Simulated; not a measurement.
# meta-phenylene with thiolate ends, between Au (111) faces with adatoms

Where do the molecule's levels lie against the Fermi level, and what passes?

Calculated with an electronic-structure code; DFT PBE, plane waves, PAW; relaxation of a junction, electrodes held but for their tips, in the first sound run; inputs show where later runs differ.

### Step 1. The starting structure

The cell holds 59 atoms: 47 Au, 2 S, 6 C and 4 H. Its edges and angles: a = 8.825 Å, b = 8.825 Å, c = 22.378 Å, α = 90.0°, β = 90.0°, γ = 60.0°. Electrodes: Au (111) 3x3 face with an adatom; the apex atoms were set 8.304 Å apart; the free molecule is Sc1cccc(S)c1. Regions: lower lead, 28 atoms (28 Au); bridge, 12 atoms (2 S, 6 C and 4 H); upper lead, 19 atoms (19 Au). The structure is stacked along c, and the current runs across the ab planes.

### Step 2. Relaxation of the scattering region

The bridge and the electrodes' tips relax, while 45 atoms stay at the lead's spacing, so that the ends still repeat as a lead.

The input, input.yaml:

```yaml
crystal:
  lattice:
    - [8.8246926292, 0.0, 0.0]
    - [4.4123463146, 7.6424079975, 0.0]
    - [0.0, 0.0, 22.3783498848]
  atoms:
    - { symbol: Au, position: [0.833333333, 0.833333333, 0.0] }
    - { symbol: Au, position: [0.833333333, 0.166666667, 0.0] }
    - { symbol: Au, position: [0.833333333, 0.5, 0.0] }
    - { symbol: Au, position: [0.166666667, 0.833333333, 0.0] }
    - { symbol: Au, position: [0.166666667, 0.166666667, 0.0] }
    - { symbol: Au, position: [0.166666667, 0.5, 0.0] }
    - { symbol: Au, position: [0.5, 0.833333333, 0.0] }
    - { symbol: Au, position: [0.5, 0.166666667, 0.0] }
    - { symbol: Au, position: [0.5, 0.5, 0.0] }
    - { symbol: Au, position: [0.944444444, 0.944444444, 0.107325926] }
    - { symbol: Au, position: [0.944444444, 0.277777778, 0.107325926] }
    - { symbol: Au, position: [0.944444444, 0.611111111, 0.107325926] }
    - { symbol: Au, position: [0.277777778, 0.944444444, 0.107325926] }
    - { symbol: Au, position: [0.277777778, 0.277777778, 0.107325926] }
    - { symbol: Au, position: [0.277777778, 0.611111111, 0.107325926] }
    - { symbol: Au, position: [0.611111111, 0.944444444, 0.107325926] }
    - { symbol: Au, position: [0.611111111, 0.277777778, 0.107325926] }
    - { symbol: Au, position: [0.611111111, 0.611111111, 0.107325926] }
    - { symbol: Au, position: [0.055555556, 0.055555556, 0.214651852] }
    - { symbol: Au, position: [0.055555556, 0.388888889, 0.214651852] }
    - { symbol: Au, position: [0.055555556, 0.722222222, 0.214651852] }
    - { symbol: Au, position: [0.388888889, 0.055555556, 0.214651852] }
    - { symbol: Au, position: [0.388888889, 0.388888889, 0.214651852] }
    - { symbol: Au, position: [0.388888889, 0.722222222, 0.214651852] }
    - { symbol: Au, position: [0.722222222, 0.055555556, 0.214651852] }
    - { symbol: Au, position: [0.722222222, 0.388888889, 0.214651852] }
    - { symbol: Au, position: [0.722222222, 0.722222222, 0.214651852] }
    - { symbol: Au, position: [0.5, 0.5, 0.314464963] }
    - { symbol: S, position: [0.279083238, 0.63029554, 0.38550769] }
    - { symbol: C, position: [0.417710338, 0.556806888, 0.44938665] }
    - { symbol: C, position: [0.575780159, 0.557371168, 0.449663757] }
    - { symbol: C, position: [0.683510528, 0.500000748, 0.500000071] }
    - { symbol: C, position: [0.633150166, 0.442630459, 0.55033632] }
    - { symbol: C, position: [0.474515961, 0.443194951, 0.550613294] }
    - { symbol: C, position: [0.367294972, 0.500000953, 0.499999935] }
    - { symbol: S, position: [0.409377133, 0.369706299, 0.614492164] }
    - { symbol: H, position: [0.616406501, 0.602588386, 0.410925894] }
    - { symbol: H, position: [0.806716029, 0.500000628, 0.500000122] }
    - { symbol: H, position: [0.718993515, 0.397413155, 0.589074238] }
    - { symbol: H, position: [0.244007138, 0.500000978, 0.499999872] }
    - { symbol: Au, position: [0.5, 0.5, 0.685535037] }
    - { symbol: Au, position: [0.277777778, 0.277777778, 0.785348148] }
    - { symbol: Au, position: [0.277777778, 0.611111111, 0.785348148] }
    - { symbol: Au, position: [0.277777778, 0.944444444, 0.785348148] }
    - { symbol: Au, position: [0.611111111, 0.277777778, 0.785348148] }
    - { symbol: Au, position: [0.611111111, 0.611111111, 0.785348148] }
    - { symbol: Au, position: [0.611111111, 0.944444444, 0.785348148] }
    - { symbol: Au, position: [0.944444444, 0.277777778, 0.785348148] }
    - { symbol: Au, position: [0.944444444, 0.611111111, 0.785348148] }
    - { symbol: Au, position: [0.944444444, 0.944444444, 0.785348148] }
    - { symbol: Au, position: [0.388888889, 0.388888889, 0.892674074] }
    - { symbol: Au, position: [0.388888889, 0.722222222, 0.892674074] }
    - { symbol: Au, position: [0.388888889, 0.055555556, 0.892674074] }
    - { symbol: Au, position: [0.722222222, 0.388888889, 0.892674074] }
    - { symbol: Au, position: [0.722222222, 0.722222222, 0.892674074] }
    - { symbol: Au, position: [0.722222222, 0.055555556, 0.892674074] }
    - { symbol: Au, position: [0.055555556, 0.388888889, 0.892674074] }
    - { symbol: Au, position: [0.055555556, 0.722222222, 0.892674074] }
    - { symbol: Au, position: [0.055555556, 0.055555556, 0.892674074] }
kpoints:
  mp_grid: { grid: [2, 2, 1] }
scf:
  occupations: { method: fermi_dirac, width: 0.1 }
hamiltonian:
  xc: pbe
relax:
  constraints:
    - { sites: [0, 1, 2, 3, 4, 5, 6, 7, 8, 9, 10, 11, 12, 13, 14, 15, 16, 17, 18, 19, 20, 21, 22, 23, 24, 25, 26, 41, 42, 43, 44, 45, 46, 47, 48, 49, 50, 51, 52, 53, 54, 55, 56, 57, 58] }
  f_tol: 0.05
  max_steps: 35
```

Launch:

```sh
dft run input.yaml --threads 4 --pin off --max-ram 16384MiB --backend cpu --events-out ev --progress --plain --runs-dir out
```

Numbers of over 12 decimals in the logs are rounded to 6 here.

The program printed:

```text
Warning: the atoms were moved onto the symmetric positions of the space group found under crystal.symmetry.tolerance 1.0e-5 (fractional; no operation is sought that the atoms, as they stand in a round, miss by more than twice it, and no atom is moved by as much as it), and the run uses the moved positions. Before a round's move an operation carried an atom to 1.36e-5 Å from where it should land, the largest such dist [...]
Engine: dft, aarch64-unknown-linux-gnu
Pseudopotentials: kind: paw
Pseudopotential: Au, paw, valence charge 19, recommended cutoff 420 eV (normal), Au.paw
Pseudopotential: S, paw, valence charge 6, recommended cutoff 420 eV (normal), S.paw
Pseudopotential: C, paw, valence charge 4, recommended cutoff 420 eV (normal), C.paw
Pseudopotential: H, paw, valence charge 1, recommended cutoff 420 eV (normal), H.paw
Functional definition: PBE
  parameter kappa = 0.804
  parameter beta = 0.066725
  exchange = pbe_x(kappa = kappa, mu = beta*pi^2/3)
  correlation = pbe_c(beta = beta)
Crystal: 59 atoms, lattice volume = 1509.238 Å³
Basis set: ecut = 420 eV, 29493 PW (Γ), exchange–correlation on 120×120×300 points (8 copies of the dense FFT grid, shifted against one another)
Bands: 560, of which v1, the nominal top of the filled ones, is band 467 counted from 1 (466 counted from 0)
Symmetry: 2 space group operations
Space group: C2 (ITA 5), of the structure as read, at distance tolerance 1.1e-4 Å
k-points: 3 of 4
Non-local potential: Au, projectors of the file, l = 0: 3, l = 1: 2, l = 2: 2, l = 3: 1
Non-local potential: S, projectors of the file, l = 0: 2, l = 1: 2, l = 2: 2
Non-local potential: C, projectors of the file, l = 0: 2, l = 1: 2, l = 2: 1
Non-local potential: H, projectors of the file, l = 0: 2, l = 1: 1
PAW form: soft (Blöchl's): semilocal exchange-correlation on the pseudo side does not see the compensation charge
PAW one-centre angular grid: Au, 590 points (default); XC on 64 Gauss nodes
PAW one-centre angular grid: S, 110 points (default); XC on 64 Gauss nodes
PAW one-centre angular grid: C, 110 points (default); XC on 64 Gauss nodes
PAW one-centre angular grid: H, 110 points (default); XC on 64 Gauss nodes
Initial density: superposition of atomic densities (neutral atoms: chi_scale 0, normalization atom), corrected by the library's trained network
Initial wavefunctions: pseudopotential atomic-orbital guess
Functional: x = pbe(κ = 0.804, μ = 0.219515), c = pbe(β = 0.066725)
SCF iter   1: F=—  HF=-621383.271505 eV  |F-HF|=—  |Δ(HF+E_count)|=         —  Δρ=4.91e-3  dr2=6.79e0  ethr=1.77e-3  ⟨swp⟩=6.0  Hψ=6417  notcnv=0  defer=37
preconditioner: auto → LDOS  [metal: Δε(μ)=0.062 eV  Ē_g=8.924 eV  σ=0.100 eV  W_gap=0.15  n_scr=412 (ndim 8)  ℏωp=22.6 eV  f_vac=0.335  D(μ)=33.71/eV (n_scr^D=212)  β→1.0]
SCF iter   2: F=—  HF=-621383.132415 eV  |F-HF|=—  |Δ(HF+E_count)|=   1.39e-1  Δρ=7.45e-3  dr2=6.15e0  ethr=7.28e-4  ⟨swp⟩=2.0  Hψ=2233  notcnv=0  defer=191
SCF iter   3: F=—  HF=-621382.881006 eV  |F-HF|=—  |Δ(HF+E_count)|=   2.51e-1  Δρ=1.50e-3  dr2=2.13e-1  ethr=6.59e-4  ⟨swp⟩=1.7  Hψ=1935  notcnv=0  defer=178
SCF iter   4: F=—  HF=-621382.871465 eV  |F-HF|=—  |Δ(HF+E_count)|=   9.54e-3  Δρ=8.95e-4  dr2=4.29e-2  ethr=2.28e-5  ⟨swp⟩=2.0  Hψ=2321  notcnv=0  defer=178
SCF iter   5: F=—  HF=-621382.869902 eV  |F-HF|=—  |Δ(HF+E_count)|=   1.56e-3  Δρ=7.61e-4  dr2=6.65e-2  ethr=4.60e-6  ⟨swp⟩=2.0  Hψ=2512  notcnv=0  defer=178
SCF iter   6: F=—  HF=-621382.866124 eV  |F-HF|=—  |Δ(HF+E_count)|=   3.78e-3  Δρ=2.51e-4  dr2=7.36e-3  ethr=4.60e-6  ⟨swp⟩=2.0  Hψ=2299  notcnv=0  defer=178
SCF iter   7: F=—  HF=-621382.865496 eV  |F-HF|=—  |Δ(HF+E_count)|=   6.28e-4  Δρ=6.04e-5  dr2=1.30e-4  ethr=7.89e-7  ⟨swp⟩=2.0  Hψ=2008  notcnv=0  defer=180
SCF iter   8: F=-621382.865442 eV  HF=-621382.865480 eV  |F-HF|=3.85e-5  |Δ(HF+E_count)|=   1.63e-5  Δρ=3.44e-5  dr2=4.42e-5  ethr=6.70e-9  ⟨swp⟩=3.0  Hψ=6228  notcnv=0
SCF 1 converged in 8 iterations: F = -621382.865442 eV  dr2 = 4.42e-5
  greatest PAW one-centre occupation: 1.000 electrons in one spin orbital (limit 2), on the Au atom at site 45 (counted from 0), in its partial waves of l = 0
relax step   1: F+E_penalty+E_count = -621382.86544151 eV  Δ(F+E_penalty+E_count) = +0.000e0 eV  max|allowed force component| = 7.118e-1 eV/Å  Δτ_max = 0.0000 Å  (8 SCF iters, dr2 threshold 6.25e-5 eV, accepted)
Initial density: handed on by an earlier stage of this run
Initial wavefunctions: those handed on with the density
iter 1 solved again at ethr=5.45e-5 eV; its pass at ethr=3.10e-3 eV (dr2=5.09e-1 eV) is discarded
SCF iter   1: F=—  HF=-621382.996631 eV  |F-HF|=—  |Δ(HF+E_count)|=         —  Δρ=8.07e-3  dr2=5.09e-1  ethr=5.45e-5  ⟨swp⟩=2.0  Hψ=6465  notcnv=0  defer=164
preconditioner: auto → LDOS  [metal: Δε(μ)=0.133 eV  Ē_g=9.030 eV  σ=0.100 eV  W_gap=0.30  n_scr=412 (ndim 8)  ℏωp=22.6 eV  f_vac=0.338  D(μ)=31.81/eV (n_scr^D=186)  β→1.0]
SCF iter   2: F=—  HF=-621382.937071 eV  |F-HF|=—  |Δ(HF+E_count)|=   5.96e-2  Δρ=2.43e-3  dr2=1.52e-1  ethr=5.45e-5  ⟨swp⟩=3.0  Hψ=2927  notcnv=0  defer=164
SCF iter   3: F=—  HF=-621382.898206 eV  |F-HF|=—  |Δ(HF+E_count)|=   3.89e-2  Δρ=1.02e-3  dr2=2.66e-2  ethr=1.63e-5  ⟨swp⟩=3.0  Hψ=2859  notcnv=0  defer=164
SCF iter   4: F=—  HF=-621382.892449 eV  |F-HF|=—  |Δ(HF+E_count)|=   5.76e-3  Δρ=2.68e-4  dr2=1.54e-3  ethr=2.85e-6  ⟨swp⟩=2.0  Hψ=2621  notcnv=0  defer=171
SCF iter   5: F=—  HF=-621382.892192 eV  |F-HF|=—  |Δ(HF+E_count)|=   2.58e-4  Δρ=1.00e-4  dr2=3.14e-4  ethr=1.65e-7  ⟨swp⟩=3.0  Hψ=3106  notcnv=0  defer=171
SCF iter   6: F=—  HF=-621382.892142 eV  |F-HF|=—  |Δ(HF+E_count)|=   4.96e-5  Δρ=3.14e-5  dr2=3.18e-5  ethr=3.36e-8  ⟨swp⟩=3.0  Hψ=2315  notcnv=0  defer=171
SCF iter   7: F=-621382.892138 eV  HF=-621382.892140 eV  |F-HF|=2.36e-6  |Δ(HF+E_count)|=   1.69e-6  Δρ=1.05e-5  dr2=3.17e-6  ethr=3.39e-9  ⟨swp⟩=4.0  Hψ=4914  notcnv=0
SCF 2 converged in 7 iterations: F = -621382.892138 eV  dr2 = 3.17e-6
relax step   2: F+E_penalty+E_count = -621382.89213787 eV  Δ(F+E_penalty+E_count) = -2.670e-2 eV  max|allowed force component| = 1.202e0 eV/Å  Δτ_max = 0.1942 Å  (7 SCF iters, dr2 threshold 3.17e-5 eV, accepted)
SCF iter   1: F=—  HF=-621383.055898 eV  |F-HF|=—  |Δ(HF+E_count)|=         —  Δρ=4.90e-3  dr2=1.61e-1  ethr=1.71e-4  ⟨swp⟩=4.0  Hψ=4123  notcnv=0  defer=202
preconditioner: auto → LDOS  [metal: Δε(μ)=0.122 eV  Ē_g=9.029 eV  σ=0.100 eV  W_gap=0.28  n_scr=412 (ndim 8)  ℏωp=22.6 eV  f_vac=0.337  D(μ)=31.98/eV (n_scr^D=186)  β→1.0]
SCF iter   2: F=—  HF=-621383.032403 eV  |F-HF|=—  |Δ(HF+E_count)|=   2.35e-2  Δρ=1.27e-3  dr2=3.94e-2  ethr=1.73e-5  ⟨swp⟩=3.0  Hψ=3561  notcnv=0  defer=191
[...]
Internal energy: -621382.139557 eV  (E = F + TS)
E sigma→0 (E₀):  -621382.644560 eV
Entropy (-TS):   -1.010005 eV (-17.119 meV/atom)
Fermi energy:    9.151811 eV
--- Per-component energies (eV) ---
  E_band       = -19573.880438
  E_kinetic    = 29190.202783
  E_local      = -754754.016883  (includes V_loc(G=0)·N_el)
  E_nonlocal   = 3725.054115
  E_hartree    = 366392.964158
  E_xc         = -11199.040218
  E_vxc        = -13463.335878  (∫ρ·V_xc dr)
  E_paw        = -458019.378486  (= ΣΔE_a)
  E_vpaw       = -17057.664820  (= ΣTr[D̂ρ^β])
  E_aug_tail   = 0.060158  (compensation charges beyond the density's cutoff)
  E_ewald      = 203282.014815
  E_smearing   = -1.010005  (= −TS)
  E_closure    = 0.000000  (closes the sum)
  Σ components = -621383.149563   (vs F -621383.149563, Δ=0.00e0)
--- Forces (eV/Å), atoms counted from 1 ---
  atom   1  Au     0.00477389     0.01825437    -0.01257390
  atom   2  Au     0.00707263    -0.01743471     0.00694832
  atom   3  Au    -0.00678552     0.00000000     0.00000000
  atom   4  Au    -0.00982482     0.01209096    -0.00749440
  atom   5  Au     0.00477389    -0.01825437     0.01257390
  atom   6  Au     0.01321993     0.00000000     0.00000000
  atom   7  Au     0.00707263     0.01743471    -0.00694832
  atom   8  Au    -0.00982482    -0.01209096     0.00749440
  atom   9  Au    -0.00434208     0.00000000     0.00000000
  atom  10  Au    -0.01707384    -0.00275693    -0.21839752
  atom  11  Au    -0.05150075     0.04720514    -0.18093355
  atom  12  Au    -0.00589480    -0.00269614    -0.24495147
  atom  13  Au    -0.00026482    -0.07978198    -0.15212234
  atom  14  Au     0.05054403     0.04171597    -0.17504772
  atom  15  Au     0.00843521    -0.00728101    -0.29287170
  atom  16  Au     0.01652197    -0.00292270    -0.22162959
  atom  17  Au     0.00406865     0.01183429    -0.32941929
  atom  18  Au    -0.00498085    -0.01367076    -0.30813387
  atom  19  Au     0.00392678     0.00069095     0.09765302
  atom  20  Au    -0.00710304     0.00568607     0.07545371
  atom  21  Au    -0.11376647     0.06160250     0.10770442
  atom  22  Au    -0.00856339    -0.00672674     0.08854190
  atom  23  Au    -0.17315442    -0.25134208     0.22274813
  atom  24  Au     0.02389297     0.49939155    -0.12169391
  atom  25  Au     0.00336449    -0.05721299     0.16000423
  atom  26  Au     0.14598999    -0.19584586     0.25155910
  atom  27  Au     0.11659406     0.06191764     0.10054413
  atom  28  Au    -0.00649263     0.03953555     0.03296163
  atom  29  S      0.01549798    -0.03938403    -0.03912655
  atom  30  C     -0.00769688    -0.01939723    -0.00890100
  atom  31  C     -0.00522318     0.02445839     0.01036037
  atom  32  C      0.00105272     0.00000000     0.00000000
  atom  33  C     -0.00522318    -0.02445839    -0.01036037
  atom  34  C     -0.00769688     0.01939723     0.00890100
  atom  35  C      0.00961472     0.00000000     0.00000000
  atom  36  S      0.01549798     0.03938403     0.03912655
  atom  37  H      0.00212935    -0.01092244     0.00011533
  atom  38  H      0.00227344     0.00000000     0.00000000
  atom  39  H      0.00212935     0.01092244    -0.00011533
  atom  40  H      0.00248015     0.00000000     0.00000000
[...]
atom  48  Au     0.11659406    -0.06191764    -0.10054413
  atom  49  Au    -0.00710304    -0.00568607    -0.07545371
  atom  50  Au    -0.00856339     0.00672674    -0.08854190
  atom  51  Au     0.00843521     0.00728101     0.29287170
  atom  52  Au     0.00406865    -0.01183429     0.32941929
  atom  53  Au    -0.01707384     0.00275693     0.21839752
  atom  54  Au    -0.00498085     0.01367076     0.30813387
  atom  55  Au    -0.05150075    -0.04720514     0.18093355
  atom  56  Au    -0.00026482     0.07978198     0.15212234
  atom  57  Au    -0.00589480     0.00269614     0.24495147
  atom  58  Au     0.05054403    -0.04171597     0.17504772
  atom  59  Au     0.01652197     0.00292270     0.22162959
  max |Σ_I F_I| component: 5.75e-5 eV/Å
--- Relaxed structure (13 steps of the walk, 12 accepted, 0 SCFs on fresh bases) ---
  F+E_penalty+E_count = -621383.14956254 eV   max|allowed force component| = 3.954e-2 eV/Å
  atoms:
    - { symbol: Au, position: [0.833333, 0.833333, 8.103216780184861e-17] }
    - { symbol: Au, position: [0.833333, 0.166666667, 8.103216780184861e-17] }
    - { symbol: Au, position: [0.833333, 0.5, 8.103216780184861e-17] }
    - { symbol: Au, position: [0.166666667, 0.833333, 8.103216780184861e-17] }
    - { symbol: Au, position: [0.1666666665, 0.166666667, 8.103216780184861e-17] }
    - { symbol: Au, position: [0.166667, 0.5, 8.103216780184861e-17] }
    - { symbol: Au, position: [0.500000, 0.833333, 8.103216780184861e-17] }
    - { symbol: Au, position: [0.500000, 0.166666667, 8.103216780184861e-17] }
    - { symbol: Au, position: [0.5, 0.5, 8.103216780184861e-17] }
    - { symbol: Au, position: [0.944444, 0.944444, 0.107326] }
    - { symbol: Au, position: [0.944444, 0.277778, 0.107326] }
    - { symbol: Au, position: [0.944444, 0.611111, 0.107326] }
    - { symbol: Au, position: [0.277778, 0.944444, 0.107326] }
    - { symbol: Au, position: [0.277777778, 0.277778, 0.107326] }
    - { symbol: Au, position: [0.277777778, 0.611111, 0.107326] }
    - { symbol: Au, position: [0.611111, 0.944444, 0.107326] }
    - { symbol: Au, position: [0.611111111, 0.277778, 0.107326] }
    - { symbol: Au, position: [0.611111111, 0.611111, 0.107326] }
    - { symbol: Au, position: [0.055556, 0.055556, 0.214652] }
    - { symbol: Au, position: [0.055556, 0.388888889, 0.214652] }
    - { symbol: Au, position: [0.055556, 0.722222, 0.214652] }
    - { symbol: Au, position: [0.388889, 0.055556, 0.214652] }
    - { symbol: Au, position: [0.388889, 0.388888889, 0.214652] }
    - { symbol: Au, position: [0.388889, 0.722222, 0.214652] }
    - { symbol: Au, position: [0.722222, 0.055556, 0.214652] }
    - { symbol: Au, position: [0.722222, 0.388888889, 0.214652] }
    - { symbol: Au, position: [0.722222, 0.722222, 0.214652] }
    - { symbol: Au, position: [0.494415, 0.507351, 0.311556] }
    - { symbol: S, position: [0.386457, 0.681026, 0.395069] }
    - { symbol: C, position: [0.543332, 0.574898, 0.452124] }
    - { symbol: C, position: [0.702920, 0.574931, 0.452324] }
    - { symbol: C, position: [0.818686, 0.5, 0.500000] }
    - { symbol: C, position: [0.777851, 0.425069, 0.547676] }
    - { symbol: C, position: [0.618230, 0.425102, 0.547876] }
    - { symbol: C, position: [0.501724, 0.5, 0.500000] }
    - { symbol: S, position: [0.567483, 0.318974, 0.604931] }
    - { symbol: H, position: [0.733764, 0.635007, 0.415272] }
    - { symbol: H, position: [0.942240, 0.5, 0.500000] }
    - { symbol: H, position: [0.868770, 0.364993, 0.584728] }
    - { symbol: H, position: [0.378319, 0.5, 0.5] }
    - { symbol: Au, position: [0.501765, 0.492649, 0.688444] }
    - { symbol: Au, position: [0.277777778, 0.277778, 0.785348] }
    - { symbol: Au, position: [0.277777778, 0.611111, 0.785348] }
    - { symbol: Au, position: [0.277778, 0.944444, 0.785348] }
    - { symbol: Au, position: [0.611111111, 0.277778, 0.785348] }
    - { symbol: Au, position: [0.611111111, 0.611111, 0.785348] }
    - { symbol: Au, position: [0.611111, 0.944444, 0.785348] }
    - { symbol: Au, position: [0.944444, 0.277778, 0.785348] }
    - { symbol: Au, position: [0.944444, 0.611111, 0.785348] }
    - { symbol: Au, position: [0.944444, 0.944444, 0.785348] }
    - { symbol: Au, position: [0.388889, 0.388888889, 0.892674] }
    - { symbol: Au, position: [0.388889, 0.722222, 0.892674] }
    - { symbol: Au, position: [0.388889, 0.055556, 0.892674] }
    - { symbol: Au, position: [0.722222, 0.388888889, 0.892674] }
    - { symbol: Au, position: [0.722222, 0.722222, 0.892674] }
    - { symbol: Au, position: [0.722222, 0.055556, 0.892674] }
    - { symbol: Au, position: [0.055556, 0.388888889, 0.892674] }
    - { symbol: Au, position: [0.055556, 0.722222, 0.892674] }
    - { symbol: Au, position: [0.055556, 0.055556, 0.892674] }
[key lines of the parts left out:]
SCF converged after 6 iterations
Free energy (F): -621383.149563 eV
```

Run time: 15 min. Hardware: 4 threads of Arm Neoverse V1, shared host; peak memory 8.8 GiB; 58 min of CPU time.

This run has no spin polarisation although its electron count is odd.

Step by step:

| step | energy less that of the first step (eV) | largest force component (eV/Å) |
| --- | --- | --- |
| 1 | 0.0000 | 0.7118 |
| 2 | -0.0267 | 1.2017 |
| 3 | -0.1567 | 0.2353 |
| 4 | -0.1384 | 0.7590 |
| 5 | -0.1856 | 0.0794 |
| 6 | -0.2014 | 0.0503 |
| 7 | -0.2213 | 0.0840 |
| 8 | -0.2437 | 0.0619 |
| 9 | -0.2613 | 0.0862 |
| 10 | -0.2748 | 0.0536 |
| 11 | -0.2785 | 0.2582 |
| 12 | -0.2830 | 0.0901 |
| 13 | -0.2841 | 0.0395 |

Relaxation step 4 was tried and not accepted.

Forces are held to the 2 operations that the run works with; a distortion that breaks them can't arise in this run.

The atoms that moved most (Å):

| atom | dx | dy | dz | length |
| --- | --- | --- | --- | --- |
| S36 | 1.171 | -0.388 | -0.214 | 1.252 |
| S29 | 1.171 | 0.388 | 0.214 | 1.252 |
| C33 | 1.199 | -0.134 | -0.060 | 1.208 |
| C31 | 1.199 | 0.134 | 0.060 | 1.208 |
| H39 | 1.179 | -0.248 | -0.097 | 1.208 |
| H37 | 1.179 | 0.248 | 0.097 | 1.208 |
| C34 | 1.188 | -0.138 | -0.061 | 1.198 |
| C30 | 1.188 | 0.138 | 0.061 | 1.198 |

This step gave:

```
energy at zero smearing : -621382.6446 eV
```

The largest force component on a free atom ends at 0.040 eV/Å, under the limit of 0.05. The apex atoms end 8.43 Å apart, and their nearest bridge atoms lie at 2.30 Å (Au–S) and 2.30 Å (Au–S).

(Part 1 of 3 ends here.)

[Logs are printed without paths, hosts, clocks, repeated set-up lines and the standing remarks that a program may print on its own settings, such as how far it seeks lower states.]

[Hosts, paths, dates, database ids (printed as entryN), source tags and the programs' standing remarks are cut or masked in the printed files.]
